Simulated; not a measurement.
Records of electronic-structure calculations.

```xyz
4
Lattice="2.843 0.000 0.000 -1.422 2.462 0.000 0.000 0.000 31.831" Properties=species:S:1:pos:R:3 subject="Lattice dynamics of Cl-terminated C(111) slab, 1 bilayer" method="DFT LDA, scalar-relativistic, plane waves, PAW; PAW set soft_1" program="unnamed code" settings_of_one_run="cutoff 420 eV, 12×12×1 k-mesh, 6×6×1 q-mesh, fixed occupations, PAW set soft 1" cost="5 runs, 10 min in all on 4 threads of Arm Neoverse V2, shared host (the runs of this entry)" notes="Values taken over the cell’s volume include its vacuum. The program’s warnings: phonon interpolation lacks quadrupole term and symmetry narrowed by fft grid. In a sheet or slab the interpolated bending branch near Γ is rough, since the rotational sum rule isn’t imposed. The PAW files were made for PBE and serve the other functionals too. The starting cell was built on a prototype and not taken from a measurement. These are harmonic frequencies at zero temperature: anharmonic shifts, linewidths and thermal expansion are left out." space_group_after_relaxation_within_0p01_a="P-3m1" area_per_atom="1.75 Å²" gap_on_the_k_mesh="1.18 eV" highest_optical_mode_at_the_zone_centre_no_lo_to_term="1061 cm⁻¹" lowest_optical_zone_centre_mode="98.9 cm⁻¹" largest_born_charge_third_of_the_trace="0.166 e" lowest_mode_on_the_q_mesh_acoustic_modes_at_gamma_apart="62.8 cm⁻¹" highest_frequency_on_the_path_or_at_a_solved_wavevector="1061 cm⁻¹" zero_point_energy_per_atom="87.3 meV" heat_capacity_at_300_k="16.6 J/(mol atoms K)" vibrational_entropy_at_300_k="14.6 J/(mol atoms K)" imaginary_modes_on_the_6x6x1_q_mesh="none"
C     0.000    0.000    8.260
C     0.000    1.642    8.755
Cl    0.000    0.000    6.524
Cl    0.000    1.642   10.492
```

[Logs are printed without paths, hosts, clocks, repeated set-up lines and the standing remarks that a program may print on its own settings, such as how far it seeks lower states.]

[Hosts, paths, dates, database ids (printed as entryN), source tags and the programs' standing remarks are cut or masked in the printed files.]
